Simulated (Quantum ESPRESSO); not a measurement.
# Rh(111), 5 layers against a metal electrode: a series in the charge of the slab, part 2 of 4

Wanted: a table for Rh(111), 5 layers against a metal electrode against the charge of the slab, and what can be fitted to it.

Quantum ESPRESSO 7.5; plane-wave DFT, PBE, GBRV ultrasoft pseudopotentials.

So far. Step 2 (Variable-cell relaxation of the reference):  The last row is no step: it is a fresh SCF in the final cell with a new plane-wave basis, -0 meV from the row before.

### 3. Relaxation with pw.x of the reference

What the set-up leaves free in this member is relaxed.

System of this step: Rh(111), 5 layers. The cell holds 5 atoms: 5 Rh. Cell: a = 2.710 Å, b = 2.710 Å, c = 23.976 Å, α = 90.0°, β = 90.0°, γ = 60.0°. It derives from Rh. Vacuum lies along c.

Input file ref.relax.in:

```
&control
  prefix = 'ref.relax'
  outdir = './out'
  pseudo_dir = './pseudo'
  nstep = 40
  forc_conv_thr = 0.001
  calculation = 'relax'
/
&system
  ibrav = 0
  nat = 5
  ntyp = 1
  ecutwfc = 40
  ecutrho = 200
  occupations = 'smearing'
  smearing = 'mv'
  degauss = 0.02
/
&electrons
  conv_thr = 1e-08
  mixing_beta = 0.4
  electron_maxstep = 120
  mixing_mode = 'local-TF'
/
&ions
/
ATOMIC_SPECIES
  Rh  102.9055  rh_pbe_v1.4.uspp.F.UPF
CELL_PARAMETERS angstrom
  2.70966510572117 0.00000000000000 0.00000000000000
  1.35483255286058 2.34663881730278 0.00000000000000
  0.00000000000000 0.00000000000000 23.97622315870094
ATOMIC_POSITIONS crystal
  Rh  0.666666666700 0.666666666700 0.315447805967
  Rh  0.000000000000 0.000000000000 0.407723902984
  Rh  0.333333333300 0.333333333300 0.500000000000 0 0 0
  Rh  0.666666666700 0.666666666700 0.592276097016
  Rh  0.000000000000 0.000000000000 0.684552194033
K_POINTS automatic
  12 12 1 0 0 0
```

Command:

```
OMP_NUM_THREADS=1 mpirun -n 4 pw.x -nk 4 -in ref.relax.in > ref.relax.out
```

Log:

```text
[banner, memory and clock lines left out]
Program PWSCF v.7.5 starts

          URL

     Message from routine setup:
     using ibrav=0 with symmetry is DISCOURAGED, use correct ibrav instead

     G-vector sticks info

     bravais-lattice index     =            0
     lattice parameter (alat)  =       5.1205  a.u.
     unit-cell volume          =    1028.8196 (a.u.)^3
     number of atoms/cell      =            5
     number of atomic types    =            1
     number of electrons       =        75.00
     number of Kohn-Sham states=           46
     kinetic-energy cutoff     =      40.0000  Ry
     charge density cutoff     =     200.0000  Ry
     scf convergence threshold =      1.0E-08
     mixing beta               =       0.4000
     number of iterations used =            8  local-TF  mixing
     energy convergence thresh.=      1.0E-04
     force convergence thresh. =      1.0E-03
     Exchange-correlation=  SLA  PW   PBX  PBC
                           (   1   4   3   4   0   0   0)
     nstep                     =           40

     celldm(1)=   5.120525  celldm(2)=   0.000000  celldm(3)=   0.000000
     celldm(4)=   0.000000  celldm(5)=   0.000000  celldm(6)=   0.000000

     crystal axes: (cart. coord. in units of alat)
               a(1) = (   1.000000   0.000000   0.000000 )
               a(2) = (   0.500000   0.866025   0.000000 )
               a(3) = (   0.000000   0.000000   8.848408 )

     reciprocal axes: (cart. coord. in units 2 pi/alat)
               b(1) = (  1.000000 -0.577350  0.000000 )
               b(2) = (  0.000000  1.154701  0.000000 )
               b(3) = (  0.000000  0.000000  0.113015 )

     PseudoPot. # 1 for Rh read from file:
     ./pseudo/rh_pbe_v1.4.uspp.F.UPF
     Pseudo is Ultrasoft + core correction, Zval = 15.0
     Generated by new atomic code, or converted to UPF format
     Using radial grid of  969 points,  7 beta functions with:
                l(1) =   0
                l(2) =   0
                l(3) =   1
                l(4) =   1
                l(5) =   2
                l(6) =   2
                l(7) =   2
     Q(r) pseudized with  8 coefficients,  rinner =    1.200   1.200   1.200
                                                       1.200   1.200

     atomic species   valence    mass     pseudopotential
     Rh               15.00   102.90550     Rh( 1.00)

     12 Sym. Ops., with inversion, found ( 6 have fractional translation)

   Cartesian axes

     site n.     atom                  positions (alat units)
         1        Rh     tau(   1) = (   1.0000000   0.5773503   2.7912110  )
         2        Rh     tau(   2) = (   0.0000000   0.0000000   3.6077076  )
         3        Rh     tau(   3) = (   0.5000000   0.2886751   4.4242041  )
         4        Rh     tau(   4) = (   1.0000000   0.5773503   5.2407007  )
         5        Rh     tau(   5) = (   0.0000000   0.0000000   6.0571973  )

     number of k points=    19  Marzari-Vanderbilt smearing, width (Ry)=  0.0200
                       cart. coord. in units 2pi/alat
        k(    1) = (   0.0000000   0.0000000   0.0000000), wk =   0.0138889
        k(    2) = (   0.0000000   0.0962250   0.0000000), wk =   0.0833333
        k(    3) = (   0.0000000   0.1924501   0.0000000), wk =   0.0833333
        k(    4) = (   0.0000000   0.2886751   0.0000000), wk =   0.0833333
        k(    5) = (   0.0000000   0.3849002   0.0000000), wk =   0.0833333
        k(    6) = (   0.0000000   0.4811252   0.0000000), wk =   0.0833333
        k(    7) = (   0.0000000  -0.5773503   0.0000000), wk =   0.0416667
        k(    8) = (   0.0833333   0.1443376   0.0000000), wk =   0.0833333
        k(    9) = (   0.0833333   0.2405626   0.0000000), wk =   0.1666667
        k(   10) = (   0.0833333   0.3367877   0.0000000), wk =   0.1666667
        k(   11) = (   0.0833333   0.4330127   0.0000000), wk =   0.1666667
        k(   12) = (   0.0833333  -0.6254628   0.0000000), wk =   0.1666667
        k(   13) = (   0.1666667   0.2886751   0.0000000), wk =   0.0833333
        k(   14) = (   0.1666667   0.3849002   0.0000000), wk =   0.1666667
        k(   15) = (   0.1666667  -0.6735753   0.0000000), wk =   0.1666667
        k(   16) = (   0.1666667  -0.5773503   0.0000000), wk =   0.0833333
        k(   17) = (   0.2500000  -0.7216878   0.0000000), wk =   0.0833333
        k(   18) = (   0.2500000  -0.6254628   0.0000000), wk =   0.1666667
        k(   19) = (   0.3333333  -0.5773503   0.0000000), wk =   0.0277778

     Dense  grid:    49235 G-vectors     FFT dimensions: (  24,  24, 216)

     Smooth grid:    35229 G-vectors     FFT dimensions: (  24,  24, 192)

     Initial potential from superposition of free atoms

     starting charge      72.4995, renormalised to      75.0000

     negative rho (up, down):  2.978E-01 0.000E+00
     Starting wfcs are   60 randomized atomic wfcs

     per-process dynamical memory:    52.4 Mb

     Self-consistent Calculation

     iteration #  1     ecut=    40.00 Ry     beta= 0.40
     Davidson diagonalization with overlap
     ethr =  1.00E-02,  avg # of iterations =  3.3

     negative rho (up, down):  3.027E-01 0.000E+00

     total energy              =    -856.03262066 Ry
     estimated scf accuracy    <       3.46196167 Ry

     iteration #  2     ecut=    40.00 Ry     beta= 0.40
     Davidson diagonalization with overlap
     ethr =  4.62E-03,  avg # of iterations =  1.0

     negative rho (up, down):  3.135E-01 0.000E+00

     total energy              =    -855.74365832 Ry
     estimated scf accuracy    <       0.96773923 Ry

     iteration #  3     ecut=    40.00 Ry     beta= 0.40
     Davidson diagonalization with overlap
     ethr =  1.29E-03,  avg # of iterations =  2.0

     negative rho (up, down):  3.175E-01 0.000E+00

     total energy              =    -855.87709791 Ry
     estimated scf accuracy    <       0.12522176 Ry

     iteration #  4     ecut=    40.00 Ry     beta= 0.40
     Davidson diagonalization with overlap
     ethr =  1.67E-04,  avg # of iterations =  3.6

     negative rho (up, down):  3.200E-01 0.000E+00

     total energy              =    -855.88391459 Ry
     estimated scf accuracy    <       0.02659466 Ry

     iteration #  5     ecut=    40.00 Ry     beta= 0.40
     Davidson diagonalization with overlap
     ethr =  3.55E-05,  avg # of iterations =  2.1

     negative rho (up, down):  3.222E-01 0.000E+00

     total energy              =    -855.88481340 Ry
     estimated scf accuracy    <       0.00275815 Ry

     iteration #  6     ecut=    40.00 Ry     beta= 0.40
     Davidson diagonalization with overlap
[...]
0.8244   1.4715   1.8195   1.8226   3.1776   3.2760   3.4408   3.7525
     3.7790   4.1036   4.2466   4.2550   4.3785   4.4336   4.4834   4.6028
     4.8458   4.9762   5.4353   5.4848   5.6054   5.8016   6.0729   6.2031
     6.7621   6.7940   7.2208   7.7260   9.1241  10.1802

          k = 0.0833 0.2406 0.0000 (  4373 PWs)   bands (ev):

   -40.0911 -39.9686 -39.8682 -39.8336 -39.7381 -39.6991 -39.6771 -39.6673
   -39.5952 -39.4276 -39.4261 -39.2866 -39.2865 -39.2790 -39.2764   0.7497
     1.4157   1.9191   2.2415   2.3520   2.7039   2.9602   3.1350   3.2605
     3.7449   3.9229   4.0819   4.2129   4.3371   4.5704   4.8457   4.9599
     5.1073   5.2584   5.3509   5.6410   5.8279   5.8784   6.2876   6.4209
     6.7074   7.1676   7.1952   8.5326  10.2397  11.5885

          k = 0.0833 0.3368 0.0000 (  4397 PWs)   bands (ev):

   -40.0666 -40.0112 -39.9580 -39.9510 -39.8033 -39.7388 -39.7262 -39.6891
   -39.6269 -39.5367 -39.5333 -39.3219 -39.3217 -39.2730 -39.2716   1.3423
     1.6321   1.8078   2.0335   2.2365   2.5090   2.7550   3.1070   3.5073
     3.5873   4.0097   4.1734   4.3776   4.5756   4.6868   4.8960   5.1645
     5.4399   5.6331   5.9757   6.0941   6.4788   6.6475   6.7431   6.9644
     7.0214   7.2779   7.7175   9.4623  11.4143  13.0204

          k = 0.0833 0.4330 0.0000 (  4415 PWs)   bands (ev):

   -40.1239 -40.0806 -40.0606 -39.9444 -39.8416 -39.7747 -39.7674 -39.7145
   -39.6575 -39.6179 -39.6126 -39.3524 -39.3522 -39.2684 -39.2674   1.3025
     1.3714   1.5903   1.7063   2.0428   2.2030   2.3839   3.0723   3.5263
     3.9291   4.0436   4.3300   4.3653   4.8692   5.1305   5.6140   5.7687
     5.9306   6.3990   6.4514   6.5948   6.9237   7.0855   7.2392   7.4667
     7.9510   8.2852   8.8590  10.5247  12.5376  14.4162

          k = 0.0833-0.6255 0.0000 (  4415 PWs)   bands (ev):

   -40.1800 -40.1291 -40.1154 -39.9187 -39.8694 -39.7945 -39.7900 -39.7311
   -39.6833 -39.6531 -39.6482 -39.3699 -39.3697 -39.2660 -39.2651   1.0646
     1.2638   1.4015   1.5349   1.8717   2.0929   2.1530   2.9760   3.4336
     3.8124   4.0224   4.3350   4.8161   4.9224   5.4258   5.9633   6.2406
     6.5834   6.6639   7.0109   7.1269   7.2108   7.3426   7.4275   7.6679
     9.1357   9.9765  10.4163  11.2516  12.3129  14.7577

          k = 0.1667 0.2887 0.0000 (  4379 PWs)   bands (ev):

   -40.0613 -39.9902 -39.9449 -39.9265 -39.7979 -39.7486 -39.7179 -39.6871
   -39.6379 -39.5099 -39.5081 -39.3308 -39.3304 -39.2729 -39.2721   1.4582
     1.8088   2.2461   2.3683   2.4373   2.5847   2.7342   2.9033   3.4614
     3.4883   3.7315   3.8884   3.9984   4.0557   4.6615   4.7711   4.9972
     5.1999   5.6242   5.8453   6.0616   6.4137   6.6872   6.7148   7.0107
     7.0706   7.1493   7.7739   9.4323  11.3013  12.8542

          k = 0.1667 0.3849 0.0000 (  4401 PWs)   bands (ev):

   -40.0808 -40.0367 -40.0176 -39.9629 -39.8259 -39.8020 -39.7781 -39.7126
   -39.6769 -39.5815 -39.5804 -39.3790 -39.3782 -39.2678 -39.2673   1.7307
     1.7589   2.0059   2.2404   2.2502   2.5068   2.8182   3.1736   3.2189
     3.5471   3.7150   4.0422   4.3582   4.4954   4.5392   4.7570   5.1748
     5.5534   5.6035   6.0849   6.3108   6.6306   7.1693   7.2357   7.4415
     8.2514   8.4007   9.0634  10.6375  12.5495  14.2462

          k = 0.1667-0.6736 0.0000 (  4410 PWs)   bands (ev):

   -40.1331 -40.0825 -40.0764 -39.9348 -39.8442 -39.8394 -39.8303 -39.7299
   -39.7106 -39.6271 -39.6265 -39.4149 -39.4140 -39.2643 -39.2642   1.4524
     1.6716   1.8131   2.0016   2.2134   2.3822   2.6607   3.0036   3.2791
     3.5891   4.0310   4.2192   4.3715   4.6537   4.9927   5.3288   5.4653
     5.7070   6.2325   6.3643   6.4480   6.8067   7.2957   7.3792   7.6474
     9.7099  10.1051  10.7816  12.0439  13.6142  15.2585

          k = 0.1667-0.5774 0.0000 (  4409 PWs)   bands (ev):

   -40.1552 -40.1053 -40.0911 -39.9195 -39.8589 -39.8533 -39.8452 -39.7347
   -39.7249 -39.6436 -39.6408 -39.4282 -39.4271 -39.2632 -39.2630   1.3362
     1.6329   1.7437   1.9113   2.1463   2.3792   2.5567   2.9764   3.1372
     3.7153   4.0202   4.2122   4.4796   4.8888   4.9072   5.6019   5.7514
     5.8624   6.3581   6.6532   6.9043   6.9470   7.1529   7.3075   7.5290
    10.8374  11.5065  12.0341  12.4378  12.6325  14.9180

          k = 0.2500-0.7217 0.0000 (  4403 PWs)   bands (ev):

   -40.0996 -40.0597 -40.0424 -39.9577 -39.8694 -39.8566 -39.8155 -39.7607
   -39.7072 -39.6074 -39.6052 -39.4447 -39.4434 -39.2638 -39.2634   1.8125
     1.8318   2.0797   2.3474   2.5718   2.6146   2.7801   3.1111   3.1889
     3.3949   3.8864   3.9046   4.4494   4.5322   4.5995   4.6955   5.2026
     5.4645   5.8025   6.0659   6.1732   6.7485   7.3078   7.4290   7.6355
     9.8688  10.1969  10.9643  12.3195  14.0430  15.6450

          k = 0.2500-0.6255 0.0000 (  4393 PWs)   bands (ev):

   -40.1050 -40.0648 -40.0442 -39.9608 -39.9193 -39.8973 -39.8242 -39.7819
   -39.7264 -39.6140 -39.6123 -39.4919 -39.4902 -39.2616 -39.2613   1.7167
     2.0060   2.1759   2.3452   2.4801   2.6790   2.7171   2.9296   3.3035
     3.4598   3.9453   4.0113   4.3753   4.4841   4.8640   4.9372   5.1534
     5.5884   5.9352   6.1174   6.5566   6.8468   7.1283   7.2538   7.4336
    11.6316  12.1306  12.8730  13.7073  14.3438  15.3029

          k = 0.3333-0.5774 0.0000 (  4395 PWs)   bands (ev):

   -40.0583 -40.0334 -40.0334 -39.9878 -39.9579 -39.9579 -39.8035 -39.8035
   -39.7376 -39.5835 -39.5812 -39.5468 -39.5468 -39.2604 -39.2604   2.0958
     2.1271   2.1271   2.4507   2.6438   2.6438   2.7833   3.0841   3.0841
     3.7061   3.9554   3.9554   4.4595   4.4901   4.4901   4.5235   5.4974
     5.4974   5.7776   5.9429   6.7679   6.7679   7.0498   7.1322   7.1322
    13.5671  13.5671  13.7327  14.0904  14.5053  14.5053

     the Fermi energy is     6.8128 ev

!    total energy              =    -855.88502301 Ry
     estimated scf accuracy    <          2.0E-11 Ry
     smearing contrib. (-TS)   =       0.00045180 Ry
     internal energy E=F+TS    =    -855.88547481 Ry

     The total energy is F=E-TS. E is the sum of the following terms:
     one-electron contribution =   -7180.87124751 Ry
     hartree contribution      =    3619.02465069 Ry
     xc contribution           =    -149.53592079 Ry
     ewald contribution        =    2855.49704280 Ry

     convergence has been achieved in  14 iterations

     negative rho (up, down):  3.079E-01 0.000E+00

     Forces acting on atoms (cartesian axes, Ry/au):

     atom    1 type  1   force =     0.00000000    0.00000000   -0.00069238
     atom    2 type  1   force =     0.00000000    0.00000000    0.00297236
     atom    3 type  1   force =    -0.00000000    0.00000000    0.00000000
     atom    4 type  1   force =     0.00000000    0.00000000   -0.00297236
     atom    5 type  1   force =     0.00000000   -0.00000000    0.00069238

     Total force =     0.004316     Total SCF correction =     0.000019
     Energy error            =      6.9E-05 Ry
     Gradient error          =      3.0E-03 Ry/Bohr

     number of scf cycles    =   7
     number of bfgs steps    =   6

     energy             old  =    -855.8849535749 Ry
     energy             new  =    -855.8850230099 Ry

     CASE: energy            _new < energy            _old

     new trust radius        =       0.0126323224 bohr
     new conv_thr            =            1.0E-10 Ry

ATOMIC_POSITIONS (crystal)
Rh               0.6666666667        0.6666666667        0.3173969115
Rh              -0.0000000000       -0.0000000000        0.4079205248
Rh               0.3333333333        0.3333333333        0.5000000000    0   0   0
Rh               0.6666666667        0.6666666667        0.5920794752
Rh               0.0000000000       -0.0000000000        0.6826030885

     XML data file
     NEW-OLD atomic charge density approx. for the potential

     negative rho (up, down):  3.065E-01 0.000E+00

     per-process dynamical memory:    58.5 Mb

     Self-consistent Calculation

     iteration #  1     ecut=    40.00 Ry     beta= 0.40
     Davidson diagonalization with overlap
```

It took 4.3 min on 4 MPI ranks of Arm Neoverse V1, shared host; peak memory 0.56 GiB; 17 min of CPU time.

Relaxation path:

| step | energy less that of the first step (eV) | largest force (eV/Å) |
| --- | --- | --- |
| 1 | 0.0000 | 0.2911 |
| 2 | -0.0045 | 0.2260 |
| 3 | -0.0075 | 0.1571 |
| 4 | -0.0096 | 0.0740 |
| 5 | -0.0102 | 0.0986 |
| 6 | -0.0109 | 0.1017 |
| 7 | -0.0118 | 0.0764 |
| 8 | -0.0123 | 0.0238 |

The atoms that moved most (Å):

| atom | dx | dy | dz | length |
| --- | --- | --- | --- | --- |
| Rh1 | 0.000 | 0.000 | 0.047 | 0.047 |
| Rh5 | 0.000 | 0.000 | -0.047 | 0.047 |

Final coordinates:

```xyz
5
Lattice="2.7097 0.0000 0.0000 1.3548 2.3466 0.0000 0.0000 0.0000 23.9762" Properties=species:S:1:pos:R:3
Rh    2.7097    1.5644    7.6100
Rh    0.0000    0.0000    9.7804
Rh    1.3548    0.7822   11.9881
Rh    2.7097    1.5644   14.1958
Rh    0.0000    0.0000   16.3662
```

The relaxation lowers the energy by 2 meV an atom. On the free atoms the largest force ends at 0.024 eV/Å.

This step gave:

* free energy: -11644.9094 eV
* Fermi energy: 6.813 eV

(Continued in part 3 of 4.)

[Logs are printed without paths, hosts, clocks, repeated set-up lines and the standing remarks that a program may print on its own settings, such as how far it seeks lower states.]

[Hosts, paths, dates, database ids (printed as entryN), source tags and the programs' standing remarks are cut or masked in the printed files.]

[Maps of the electrostatic potential energy from the unnamed code leave out the sawtooth potential of an applied field or a dipole correction, so their vacuum need not be flat; planar profiles and work functions include it.]
